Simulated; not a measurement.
# A low-energy model for KVF3 (cubic perovskite) (Pm-3m): bands, U and J

How strongly is the local Coulomb interaction screened in KVF3 (cubic perovskite) (Pm-3m)?

Calculated with an electronic-structure code; non-magnetic LDA, then constrained RPA, plane waves, PAW.

The structure was built from a prototype and need not be the compound's stable phase.

## (1) The starting structure

It takes space group Pm-3m (No. 221, cubic). The conventional cell has a = 3.956 Å, b = 3.956 Å, c = 3.956 Å, α = 90.00°, β = 90.00°, γ = 90.00°. Nearest to K lie 12 F at 2.80 Å. V has 6 F at 1.98 Å nearest. Nearest to F lie 2 V at 1.98 Å and 4 K at 2.80 Å. Farther neighbours and most contacts between anions are not listed.

Coordinates:

```cif
data_structure
_symmetry_space_group_name_H-M 'P 1'
_symmetry_Int_Tables_number 1
_cell_length_a 3.9565
_cell_length_b 3.9565
_cell_length_c 3.9565
_cell_angle_alpha 90.000
_cell_angle_beta 90.000
_cell_angle_gamma 90.000
_cell_volume 61.93
loop_
_atom_site_label
_atom_site_type_symbol
_atom_site_fract_x
_atom_site_fract_y
_atom_site_fract_z
_atom_site_occupancy
K1 K 0.00000 0.00000 0.00000 1
V2 V 0.50000 0.50000 0.50000 1
F3 F 0.50000 0.50000 0.00000 1
F4 F 0.50000 0.00000 0.50000 1
F5 F 0.00000 0.50000 0.50000 1
```

The structure was relaxed with LDA. The structure type comes from a generator and need not be one that this composition takes. The structure was generated from a model, not taken from a measurement. The runs that relaxed it are not among those shown. The program's search for lower electronic states was switched off, so nothing shows that the state found is the lowest. The default PAW set here is soft_2. Its files were made with PBE.

## (2) LDA bands and orbital weights

This step: DFT, LDA, plane waves, PAW.

File input.yaml:

```yaml
crystal:
  lattice:
    - [0.0, -3.95648778, 0.0]
    - [0.0, 0.0, 3.95648778]
    - [-3.95648778, 0.0, 0.0]
  atoms:
    - { symbol: K, position: [0.0, 0.0, 0.0] }
    - { symbol: V, position: [0.5, 0.5, 0.5] }
    - { symbol: F, position: [0.5, 0.5, 0.0] }
    - { symbol: F, position: [0.5, 0.0, 0.5] }
    - { symbol: F, position: [0.0, 0.5, 0.5] }
kpoints:
  mp_grid: { grid: [8, 8, 8] }
  band_path:
    path:
      - [[0.0, 0.0, 0.0], [0.0, 0.5, 0.0], [0.5, 0.5, 0.0], [0.0, 0.0, 0.0], [0.5, 0.5, 0.5], [0.0, 0.5, 0.0]]
      - [[0.5, 0.5, 0.5], [0.5, 0.5, 0.0]]
    npoints: 10
hamiltonian:
  xc: lda
scf:
  occupations: { method: gaussian, width: 0.08 }
  n_extra_bands: 19
  max_iter: 150
  lower_state_search: "off"
output:
  eigenvalues: true
  forces: true
  stress: true
  fatbands: true
  write_density: true
  write_potential: true
  elf: true
  volumetric_format: npy
```

On the command line:

```sh
$ dft run input.yaml --threads 4 --pin off --max-ram 9216MiB --backend cpu --events-out ev --progress --plain --runs-dir out
```

Numbers of over 12 decimals in the logs are rounded to 6 here.

The program printed:

```text
scf.n_extra_bands = 19 over 22 filled bands (N_el = 43.0): the run solves 41 bands
Engine: dft, aarch64-unknown-linux-gnu
Pseudopotentials: kind: paw
Pseudopotential: K, paw, valence charge 9, recommended cutoff 420 eV (normal), K.paw
Pseudopotential: V, paw, valence charge 13, recommended cutoff 420 eV (normal), V.paw
Pseudopotential: F, paw, valence charge 7, recommended cutoff 420 eV (normal), F.paw
Functional definition: SPW92
  exchange = slater_x
  correlation = pw_c
Crystal: 5 atoms, lattice volume = 61.934 Å³
Basis set: ecut = 420 eV, 1213 PW (Γ)
Bands: 41, of which v1, the nominal top of the filled ones, is band 22 counted from 1 (21 counted from 0)
Symmetry: 48 space group operations
Space group: Pm-3m (ITA 221), of the structure as read, at distance tolerance 4.0e-5 Å
k-points: 35 of 512
Non-local potential: K, projectors of the file, l = 0: 3, l = 1: 2, l = 2: 2
Non-local potential: V, projectors of the file, l = 0: 3, l = 1: 2, l = 2: 3, l = 3: 1
Non-local potential: F, projectors of the file, l = 0: 2, l = 1: 2, l = 2: 1
PAW form: soft (Blöchl's): semilocal exchange-correlation on the pseudo side does not see the compensation charge
PAW frozen core: K, regenerated for the run's functional, and the local potential with it (the file was generated under x = pbe(κ = 0.804, μ = 0.219515), c = pbe(β = 0.066725))
PAW frozen core: V, regenerated for the run's functional, and the local potential with it (the file was generated under x = pbe(κ = 0.804, μ = 0.219515), c = pbe(β = 0.066725))
PAW frozen core: F, regenerated for the run's functional, and the local potential with it (the file was generated under x = pbe(κ = 0.804, μ = 0.219515), c = pbe(β = 0.066725))
PAW one-centre angular grid: K, 110 points (default); XC on 64 Gauss nodes
PAW one-centre angular grid: V, 590 points (default); XC on 64 Gauss nodes
PAW one-centre angular grid: F, 110 points (default); XC on 64 Gauss nodes
Initial density: superposition of atomic densities (neutral atoms: chi_scale 0, normalization atom), corrected by the library's trained network
Initial wavefunctions: pseudopotential atomic-orbital guess
Functional: x = slater, c = lda
SCF iter   1: F=—  HF=-6741.691413 eV  |F-HF|=—  |Δ(HF+E_count)|=         —  Δρ=2.06e-2  dr2=1.76e-1  ethr=1.77e-3  ⟨swp⟩=5.1  Hψ=6058  notcnv=0  defer=250
preconditioner: auto → LDOS  [metal: Δε(μ)=0.005 eV  Ē_g=20.591 eV  σ=0.080 eV  W_gap=0.03  n_scr=18 (ndim 8)  ℏωp=27.1 eV  f_vac=0.044  D(μ)=8.92/eV (n_scr^D=146)  β→1.0]
SCF iter   2: F=—  HF=-6741.644265 eV  |F-HF|=—  |Δ(HF+E_count)|=   4.71e-2  Δρ=1.06e-2  dr2=2.81e-2  ethr=4.08e-4  ⟨swp⟩=2.0  Hψ=2607  notcnv=0  defer=366
SCF iter   3: F=—  HF=-6741.635633 eV  |F-HF|=—  |Δ(HF+E_count)|=   8.63e-3  Δρ=2.49e-3  dr2=2.97e-3  ethr=6.54e-5  ⟨swp⟩=2.0  Hψ=2138  notcnv=0  defer=366
SCF iter   4: F=—  HF=-6741.635054 eV  |F-HF|=—  |Δ(HF+E_count)|=   5.79e-4  Δρ=9.43e-4  dr2=5.82e-4  ethr=6.90e-6  ⟨swp⟩=2.3  Hψ=1587  notcnv=0  defer=366
SCF iter   5: F=—  HF=-6741.634972 eV  |F-HF|=—  |Δ(HF+E_count)|=   8.16e-5  Δρ=5.71e-4  dr2=2.62e-4  ethr=1.35e-6  ⟨swp⟩=1.0  Hψ=1069  notcnv=0  defer=366
SCF iter   6: F=—  HF=-6741.634910 eV  |F-HF|=—  |Δ(HF+E_count)|=   6.23e-5  Δρ=3.33e-4  dr2=6.09e-5  ethr=6.09e-7  ⟨swp⟩=1.8  Hψ=1131  notcnv=0  defer=366
SCF iter   7: F=—  HF=-6741.634896 eV  |F-HF|=—  |Δ(HF+E_count)|=   1.43e-5  Δρ=5.43e-5  dr2=1.50e-6  ethr=1.42e-7  ⟨swp⟩=2.3  Hψ=1638  notcnv=0  defer=366
SCF iter   8: F=-6741.634895 eV  HF=-6741.634895 eV  |F-HF|=1.49e-8  |Δ(HF+E_count)|=   2.55e-7  Δρ=8.43e-6  dr2=2.34e-8  ethr=2.33e-10  ⟨swp⟩=13.1  Hψ=10374  notcnv=0
SCF 1 converged in 8 iterations: F = -6741.634895 eV  dr2 = 2.34e-8
  greatest PAW one-centre occupation: 1.000 electrons in one spin orbital (limit 2), on the V atom at site 1 (counted from 0), in its partial waves of l = 0
NSCF: frozen V_eff on 62 k-points
SCF converged after 8 iterations
Free energy (F): -6741.634895 eV
Harris-Foulkes:  -6741.634895 eV  (|F-HF|=1.49e-8)
Internal energy: -6741.605489 eV  (E = F + TS)
E sigma→0 (E₀):  -6741.620192 eV
Entropy (-TS):   -0.029406 eV (-5.881 meV/atom)
Fermi energy:    11.114524 eV
--- Per-component energies (eV) ---
  E_band       = -362.660364
  E_kinetic    = 1209.376228
  E_local      = -3475.101281  (includes V_loc(G=0)·N_el)
  E_nonlocal   = 207.645268
  E_hartree    = 1380.426311
  E_xc         = -495.907513
  E_vxc        = -630.834113  (∫ρ·V_xc dr)
  E_paw        = -2370.065533  (= ΣΔE_a)
  E_vpaw       = -434.605188  (= ΣTr[D̂ρ^β])
  E_aug_tail   = 0.006370  (compensation charges beyond the density's cutoff)
  E_ewald      = -3198.928745
  E_core_change = 0.943405  (= ΣΔE_core)
  E_smearing   = -0.029406  (= −TS)
  E_closure    = -0.000000  (closes the sum)
  Σ components = -6741.634895   (vs F -6741.634895, Δ=0.00e0)
--- Forces (eV/Å), atoms counted from 1 ---
  atom   1  K     -0.00000000    -0.00000000    -0.00000000
  atom   2  V     -0.00000000    -0.00000000     0.00000000
  atom   3  F     -0.00000000     0.00000000    -0.00000000
  atom   4  F     -0.00000000    -0.00000000     0.00000000
  atom   5  F     -0.00000000     0.00000000     0.00000000
  max |Σ_I F_I| component: 1.19e-28 eV/Å
--- Stress (GPa, compression-positive) ---
       -0.048171      -0.000000       0.000000
        0.000000      -0.048171       0.000000
        0.000000       0.000000      -0.048171
  P = ⅓ Tr σ = -0.0482 GPa (-0.482 kbar)
--- Band table (eV; the first three rows and the last of 35) ---
  k-point 0: bands = [... 18 lower, 3.3674, 3.3674, 10.2179, 10.2179, 10.2179, 11.5427, 11.7836, 11.7836, ... 15 higher]
  k-point 1: bands = [... 18 lower, 3.3285, 3.3285, 10.2358, 10.3557, 10.3557, 11.7855, 11.7939, 12.0415, ... 15 higher]
  k-point 2: bands = [... 18 lower, 3.2510, 3.2510, 10.2798, 10.6897, 10.6897, 11.8150, 12.2438, 12.7838, ... 15 higher]
  k-point 34: bands = [... 18 lower, 3.7132, 3.7132, 11.8120, 11.8120, 11.8120, 14.2741, 14.2741, 14.6221, ... 15 higher]
```

Run time: 3.3 s. Hardware: 4 threads of Arm Neoverse V1, shared host; peak memory 0.41 GiB.

Numbers from this step:

| Item | Value |
| --- | --- |
| pressure | -0.04817 GPa |

Electronic bands along the path, in eV, zero at the Fermi level:

| point | band 18 | band 19 | band 20 | band 21 | band 22 | band 23 | band 24 | band 25 |
| --- | --- | --- | --- | --- | --- | --- | --- | --- |
| Γ | -7.75 | -7.75 | -7.75 | -0.90 | -0.90 | -0.90 | 0.43 | 0.67 |
| halfway | -8.20 | -7.86 | -7.86 | -0.83 | -0.42 | -0.42 | 0.70 | 1.13 |
| X | -8.33 | -7.95 | -7.95 | -0.77 | 0.06 | 0.06 | 0.72 | 1.72 |
| halfway | -8.25 | -8.21 | -7.70 | -0.36 | 0.05 | 0.34 | 1.06 | 2.38 |
| M | -8.28 | -8.28 | -7.42 | 0.05 | 0.05 | 0.66 | 1.15 | 3.15 |
| halfway | -8.14 | -8.07 | -7.79 | -0.40 | -0.38 | -0.06 | 0.97 | 1.87 |
| Γ | -7.75 | -7.75 | -7.75 | -0.90 | -0.90 | -0.90 | 0.43 | 0.67 |
| halfway | -7.87 | -7.87 | -7.75 | -0.05 | -0.04 | -0.04 | 1.87 | 1.87 |
| R | -7.40 | -7.40 | -7.40 | 0.70 | 0.70 | 0.70 | 3.16 | 3.16 |
| halfway | -7.87 | -7.79 | -7.65 | -0.03 | 0.31 | 0.37 | 1.87 | 2.53 |
| X | -8.33 | -7.95 | -7.95 | -0.77 | 0.06 | 0.06 | 0.72 | 1.72 |
| jump to R | -7.40 | -7.40 | -7.40 | 0.70 | 0.70 | 0.70 | 3.16 | 3.16 |
| halfway | -7.73 | -7.73 | -7.41 | 0.34 | 0.34 | 0.68 | 2.12 | 3.16 |
| M | -8.28 | -8.28 | -7.42 | 0.05 | 0.05 | 0.66 | 1.15 | 3.15 |

Of the projections kept (V 3d, F 2p), the largest for each band there; the rest of the weight can lie on other orbitals:

| point | band 18 | band 19 | band 20 | band 21 | band 22 | band 23 | band 24 | band 25 |
| --- | --- | --- | --- | --- | --- | --- | --- | --- |
| Γ | F 2p 0.98 | F 2p 0.98 | F 2p 0.98 | V 3d 0.97 | V 3d 0.97 | V 3d 0.97 | - | V 3d 0.92 |
| X | F 2p 0.98 | F 2p 0.99 | F 2p 0.99 | V 3d 0.99 | V 3d 0.92 | V 3d 0.92 | V 3d 0.93 | V 3d 0.74 |
| M | F 2p 0.97 | F 2p 0.97 | F 2p 1.00 | V 3d 0.91 | V 3d 0.91 | V 3d 0.87 | V 3d 0.85 | V 3d 0.79 |
| Γ | F 2p 0.98 | F 2p 0.98 | F 2p 0.98 | V 3d 0.97 | V 3d 0.97 | V 3d 0.97 | - | V 3d 0.92 |
| R | F 2p 1.00 | F 2p 1.00 | F 2p 1.00 | V 3d 0.88 | V 3d 0.88 | V 3d 0.88 | V 3d 0.79 | V 3d 0.79 |
| X | F 2p 0.98 | F 2p 0.99 | F 2p 0.99 | V 3d 0.99 | V 3d 0.92 | V 3d 0.92 | V 3d 0.93 | V 3d 0.74 |

ELF in the ac plane at fractional y = 0.500, with atoms of V and F within 0.2 Å of it. It is the smooth field of the valence electrons, not physical close to the nuclei.

Values, 14 rows by 14 columns, each cell a mean:
```
0.01 0.01 0.06 0.29 0.65 0.80 0.72 0.63 0.75 0.78 0.56 0.20 0.03 0.01
0.03 0.02 0.03 0.15 0.44 0.71 0.79 0.79 0.78 0.64 0.35 0.10 0.02 0.03
0.25 0.17 0.07 0.06 0.15 0.30 0.41 0.45 0.39 0.25 0.12 0.05 0.10 0.20
0.62 0.52 0.25 0.09 0.08 0.11 0.11 0.11 0.12 0.10 0.08 0.12 0.35 0.56
0.79 0.76 0.53 0.17 0.14 0.37 0.47 0.46 0.47 0.29 0.10 0.25 0.64 0.78
0.69 0.77 0.71 0.25 0.18 0.60 0.74 0.74 0.74 0.47 0.12 0.39 0.78 0.75
0.47 0.68 0.75 0.28 0.17 0.60 0.73 0.71 0.74 0.46 0.11 0.45 0.79 0.63
0.64 0.75 0.72 0.26 0.18 0.61 0.74 0.73 0.74 0.47 0.11 0.41 0.79 0.72
0.80 0.79 0.61 0.19 0.16 0.48 0.61 0.60 0.60 0.37 0.11 0.30 0.71 0.80
0.70 0.61 0.33 0.11 0.09 0.16 0.18 0.17 0.18 0.14 0.08 0.15 0.44 0.65
0.36 0.26 0.10 0.06 0.11 0.19 0.26 0.28 0.25 0.17 0.09 0.06 0.15 0.29
0.07 0.05 0.04 0.10 0.33 0.61 0.72 0.75 0.71 0.53 0.25 0.07 0.03 0.06
0.01 0.01 0.05 0.26 0.61 0.79 0.75 0.68 0.77 0.76 0.52 0.17 0.02 0.01
0.01 0.01 0.07 0.36 0.70 0.80 0.64 0.47 0.69 0.79 0.62 0.25 0.03 0.01
```
Columns run along a (4.0 Å), rows up along c (4.0 Å). Atoms in or near the plane, at fractional coordinates: V at (0.50, 0.50), F at (0.50, 0.00), F at (0.00, 0.50).

Valence density in the ac plane at fractional y = 0.500, with atoms of V and F within 0.2 Å of it. It is the smooth field of the valence electrons, not physical close to the nuclei.

Ten even steps from '0' (0 e/Å³) to '9' (15 e/Å³), each cell a mean:
```
00000145310000
00000012100000
00000000000000
00000000000000
10000012100001
53000256410013
84100379620025
63100267510014
21000123200001
00000000000000
00000000000000
00000011000000
00000134300000
00000268510000
```
Columns run along a (4.0 Å), rows up along c (4.0 Å). Atoms in or near the plane, at fractional coordinates: V at (0.50, 0.50), F at (0.50, 0.00), F at (0.00, 0.50).

## (3) Constrained RPA: V t2g, bands v2 to c1, 4×4×4 mesh, medium accuracy

Constrained RPA screens the interaction with every transition except those inside the target bands, which a later many-body model would treat itself.

This step: constrained RPA on LDA, plane waves, PAW.

input.yaml, the sections that differ from step 2:

```yaml
kpoints:
  mp_grid: { grid: [8, 8, 8] }
output:
  crpa:
    kmesh: [4, 4, 4]
    target_bands: [v2, c1]
    projections: [{ species: V, l: d, shell: 3, orbitals: [dxz, dyz, dxy] }]
  local_orbitals:
    kmesh: [8, 8, 8]
    orbitals: [{ species: V, l: d, shell: 3, orbitals: [dxz, dyz, dxy] }]
    window: { bands: [v2, c1] }
    seedname: lo
# crystal, hamiltonian, scf: as in step 2
```

The program printed:

```text
[...]
Crystal: 5 atoms, lattice volume = 61.934 Å³
Basis set: ecut = 420 eV, 1213 PW (Γ)
Bands: 41, of which v1, the nominal top of the filled ones, is band 22 counted from 1 (21 counted from 0)
Symmetry: 48 space group operations
[...]
k-points: 35 of 512
[...]
SCF iter   1: F=—  HF=-6741.691409 eV  |F-HF|=—  |Δ(HF+E_count)|=         —  Δρ=2.06e-2  dr2=1.76e-1  ethr=1.77e-3  ⟨swp⟩=5.1  Hψ=6058  notcnv=0  defer=250
[...]
SCF iter   8: F=-6741.634895 eV  HF=-6741.634895 eV  |F-HF|=1.48e-8  |Δ(HF+E_count)|=   2.55e-7  Δρ=8.47e-6  dr2=2.36e-8  ethr=2.33e-10  ⟨swp⟩=8.2  Hψ=7182  notcnv=0
SCF 1 converged in 8 iterations: F = -6741.634895 eV  dr2 = 2.36e-8
[...]
NSCF: frozen V_eff on 38 k-points
[...]
cRPA screening: q 1/64
cRPA screening: q 2/64
cRPA screening: q 8/64 (q-point 3)
cRPA screening: q 11/64 (q-point 6)
cRPA screening: q 23/64 (q-point 7)
cRPA screening: q 35/64 (q-point 11)
cRPA screening: q 38/64 (q-point 22)
cRPA screening: q 46/64 (q-point 23)
cRPA screening: q 58/64 (q-point 27)
cRPA screening: q 64/64 (q-point 43)
SCF converged after 8 iterations
Free energy (F): -6741.634895 eV
[...]
Internal energy: -6741.605489 eV  (E = F + TS)
E sigma→0 (E₀):  -6741.620192 eV
Entropy (-TS):   -0.029406 eV (-5.881 meV/atom)
Fermi energy:    11.114524 eV
[...]
--- Band table (eV; the first three rows and the last of 35) ---
  k-point 0: bands = [... 18 lower, 3.3674, 3.3674, 10.2179, 10.2179, 10.2179, 11.5427, 11.7836, 11.7836, ... 15 higher]
  k-point 1: bands = [... 18 lower, 3.3285, 3.3285, 10.2358, 10.3557, 10.3557, 11.7855, 11.7939, 12.0415, ... 15 higher]
  k-point 2: bands = [... 18 lower, 3.2510, 3.2510, 10.2798, 10.6897, 10.6897, 11.8150, 12.2438, 12.7838, ... 15 higher]
  k-point 34: bands = [... 18 lower, 3.7132, 3.7132, 11.8120, 11.8120, 11.8120, 14.2741, 14.2741, 14.6221, ... 15 higher]
--- cRPA (band scheme, projected local orbitals): target bands 21..23 (1-based), 3 Wannier function(s), 4×4×4 mesh, 46 bands' worth read of 51 solved, ecut_chi 136.0 eV, v(q+G=0) probe_charge, pair densities all_electron ---
  bands read: the sum over 46 bands ends inside a degenerate multiplet in 25 slots, whose members it reads at an even weight; the widest, k=0: bands 45 to 47 (counted from 1) at 2/3 each
  χ-basis size per q: N_G = 208..251
  window electrons = 3.0000, filled by tetrahedron_uncorrected; constrained ε̄⁻¹(q = 0, 0) head = 0.380035; min gauge Gram eig = 0.8746
  Kanamori averages over each shell's own Wannier functions (sites counted from 0, functions from 1):
    Site 1, 3D, 3 of 5 d orbitals (Wannier functions 1, 2, 3; wannier90's mr 2, 3, 5):
      screened: U = 6.5364 eV, U' = 5.5507 eV, J = 0.4718 eV
      screened, to within: U = 8.3e-3 eV, U' = 8.3e-3 eV, J = 1.4e-3 eV
      bare: V = 17.3951 eV, V' = 16.1258 eV, J = 0.6331 eV
  Hermiticity witness max|P − P†| over intra, direct and exchange elements: 3.55e-15 eV (screened), 1.79e-19 eV (bare)
  Reality witness max|Im| over intra, direct and exchange elements: 1.02e-19 eV (screened), 2.68e-19 eV (bare)
```

Run time: 31 s. Hardware: 4 threads; peak memory 0.54 GiB.

Numbers from this step:

* U: 6.536 eV
* U prime (inter-orbital): 5.551 eV
* J: 0.4718 eV
* bare V: 17.40 eV
* bare J: 0.6331 eV
* stated bound on U: 0.008246 eV
* U over bare V: 0.3758
* electrons in the window: 3.000
* head of the constrained inverse dielectric matrix: 0.3800
* least eigenvalue of the projection's overlap: 0.8746
* target functions: 3
* bands in the sums: 46
* r.m.s. miss of the model bands: 4.93e-5 eV
* width of the target bands: 1.594 eV
* weight of the projected orbitals in the window: 0.9203

On the V t2g shell, screening brings the on-site interaction from 17.4 eV down to U = 6.54 eV.

Kanamori averages over each shell's functions. Crpa shells, by row:

| site | element | shell | orbitals | U (eV) | U' (eV) | J (eV) | bare V (eV) | bare V' (eV) | bare J (eV) | bound on U (eV) |
| --- | --- | --- | --- | --- | --- | --- | --- | --- | --- | --- |
| 2 | V | 3D | 3 | 6.536 | 5.551 | 0.4718 | 17.4 | 16.13 | 0.6331 | 0.008246 |

Density-density elements U_iijj, eV. U matrix, by row:

| orbital | V2 dxz | V2 dyz | V2 dxy |
| --- | --- | --- | --- |
| V2 dxz | 6.536 | 5.551 | 5.551 |
| V2 dyz | 5.551 | 6.536 | 5.551 |
| V2 dxy | 5.551 | 5.551 | 6.536 |

Exchange elements U_ijji, eV. J matrix, by row:

| orbital | V2 dxz | V2 dyz | V2 dxy |
| --- | --- | --- | --- |
| V2 dxz | - | 0.472 | 0.472 |
| V2 dyz | 0.472 | - | 0.472 |
| V2 dxy | 0.472 | 0.472 | - |

Projected local orbitals of the target window. Electronic bands along the path, in eV, zero at the Fermi level; # counts the bands kept:

| point | #1 | #2 | #3 |
| --- | --- | --- | --- |
| Γ | -0.90 | -0.90 | -0.90 |
| halfway | -0.83 | -0.42 | -0.42 |
| X | -0.77 | 0.06 | 0.06 |
| halfway | -0.36 | 0.05 | 0.34 |
| M | 0.05 | 0.05 | 0.66 |
| halfway | -0.40 | -0.38 | -0.06 |
| Γ | -0.90 | -0.90 | -0.90 |
| halfway | -0.05 | -0.04 | -0.04 |
| R | 0.70 | 0.70 | 0.70 |
| halfway | -0.03 | 0.31 | 0.37 |
| X | -0.77 | 0.06 | 0.06 |
| jump to R | 0.70 | 0.70 | 0.70 |
| halfway | 0.34 | 0.34 | 0.68 |
| M | 0.05 | 0.05 | 0.66 |

The same for Kohn-Sham, solved directly:

| point | #1 | #2 | #3 |
| --- | --- | --- | --- |
| Γ | -0.90 | -0.90 | -0.90 |
| X | -0.77 | 0.06 | 0.06 |
| M | 0.05 | 0.05 | 0.66 |
| Γ | -0.90 | -0.90 | -0.90 |
| R | 0.70 | 0.70 | 0.70 |
| X | -0.77 | 0.06 | 0.06 |
| R | 0.70 | 0.70 | 0.70 |
| M | 0.05 | 0.05 | 0.66 |

The first set of electronic bands as a text plot (rows in eV):

```
    0.7 |              *                     *****        *******
    0.6 |             * *                        *
    0.5 |            *   *                  *    **        *
    0.5 |           *                              *        *
    0.4 |                 *                *      ***
    0.3 |                                  *        *        *
    0.3 |          *                                 *
    0.2 |         *        **            **        * **
    0.1 |                                **           **      *
    0.1 |       ********                               ***     **
    0.0 |      *      * **
   -0.1 |                *   *          *           *
   -0.1 |     *      *    *
   -0.2 |
   -0.3 |    *      *      **          *             *
   -0.3 |                     *
   -0.4 |   *                *
   -0.5 |          *                                  *
   -0.5 |                     **     **
   -0.6 |         *                                    *
   -0.7 |                      *
   -0.7 |  *     *              *   *                   *
   -0.8 | *  ****               *                        *
   -0.9 |****                    ***
         Γ      X      M          Γ            R        X|R     M
```

Onsite levels, by row:

| orbital | level less Fermi level (eV) |
| --- | --- |
| V2 dxz | -0.028 |
| V2 dyz | -0.028 |
| V2 dxy | -0.028 |

Largest distinct elements between sites. Hoppings, by row:

| from | to | cell | distance (Å) | t (eV) |
| --- | --- | --- | --- | --- |
| V2 dxy | V2 dxy | 1 0 0 | 3.956 | -0.1861 |
| V2 dyz | V2 dyz | 1 1 0 | 5.595 | -0.0162 |
| V2 dyz | V2 dyz | 0 0 -1 | 3.956 | -0.0074 |
| V2 dyz | V2 dyz | 2 0 0 | 7.913 | 0.0041 |
| V2 dxy | V2 dxy | -1 1 0 | 5.595 | -0.0037 |
| V2 dxz | V2 dxz | 1 1 1 | 6.853 | -0.0028 |
| V2 dxy | V2 dyz | 0 -1 -1 | 5.595 | -0.0017 |
| V2 dxy | V2 dxy | 2 0 -1 | 8.847 | -0.0014 |
| V2 dxy | V2 dxz | 1 1 -2 | 9.691 | -6.00e-4 |
| V2 dxy | V2 dxy | -2 0 2 | 11.19 | -5.00e-4 |
| V2 dxy | V2 dxy | -1 1 -2 | 9.691 | 4.00e-4 |
| V2 dxz | V2 dyz | 2 0 -1 | 8.847 | 3.00e-4 |

(Continued in part 2 of 2.)

[Paths, hosts, dates, memory and timing lines, banners, echoed tables and standing remarks are left out of the program output.]

[Logs are printed without paths, hosts, clocks, repeated set-up lines and the standing remarks that a program may print on its own settings, such as how far it seeks lower states.]

[Runs of the session that timed out or met a known fault of the program may be left out.]

[Hosts, paths, dates, database ids (printed as entryN), source tags and the programs' standing remarks are cut or masked in the printed files.]
